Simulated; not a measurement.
Records of electronic-structure calculations.

LiBr (model cell, started as zinc blende): phonons and vibrational spectra. The structure is cubic, space group F-43m (No. 216). The conventional cell has a = 5.808 Å, b = 5.808 Å, c = 5.808 Å, α = 90.00°, β = 90.00°, γ = 90.00°. Nearest to Li lie 4 Br at 2.51 Å. Nearest to Br lie 4 Li at 2.51 Å. Farther neighbours and most contacts between anions are not listed. The calculation used DFT PBEsol, scalar-relativistic, plane waves, PAW; PAW set soft_1, with cutoff 420 eV, 8×8×8 k-mesh, 4×4×4 q-mesh, fixed occupations, PAW set soft 1 in one of its runs. The space group after relaxation (within 0.01 Å) is F-43m and the volume per atom is 24.5 Å³. The gap on the k-mesh is 4.85 eV. The highest optical mode at the zone centre (no LO-TO term) is 291 cm⁻¹ and the top of the zone-centre spectrum with the field is 377 cm⁻¹. The lowest optical zone-centre mode is 291 cm⁻¹ and the mean high-frequency dielectric constant is 2.84. The mean static dielectric constant is 4.76 and the largest Born charge (third of the trace) is 1.02 e. The lowest mode on the q mesh (acoustic modes at Γ apart) is 29.1 cm⁻¹, the highest frequency on the path or at a solved wavevector is 377 cm⁻¹ and the zero-point energy per atom is 35.3 meV. The heat capacity at 300 K is 22.7 J/(mol atoms K), the vibrational entropy at 300 K is 36.1 J/(mol atoms K) and the Debye temperature (second moment) is 422 K. The imaginary modes on the 4×4×4 q mesh are none. It took 4 runs, 66 s in all on 4 threads of Arm Neoverse V2, shared host (the runs of this entry). The structure is a minimum as far as tested: no mode is imaginary at the 8 irreducible wavevectors of the 4×4×4 mesh, and the softest away from the acoustic zeros lies at 29 cm⁻¹. Without the field, the optical modes at Γ form one degenerate level at 291 cm⁻¹. The structure was built from a prototype and need not be the compound's stable phase. The program's warnings: phonon interpolation lacks quadrupole term. The program warns that the interpolation holds no quadrupole term, so branches close to Γ can be off in this crystal. The PAW files were made for PBE and serve the other functionals too. The starting cell was built on a prototype and not taken from a measurement, so the phase need not exist. With the macroscopic field of the longitudinal modes the top of the zone-centre spectrum lies at 377 cm⁻¹, against 291 cm⁻¹ without it. Averaged over orientations, the strongest Raman line at 532 nm and 300 K is at 291 cm⁻¹, among the modes without the field; their longitudinal partners can be Raman active too. These are harmonic frequencies at zero temperature: anharmonic shifts, linewidths and thermal expansion are left out.

[Hosts, paths, dates, database ids (printed as entryN), source tags and the programs' standing remarks are cut or masked in the printed files.]
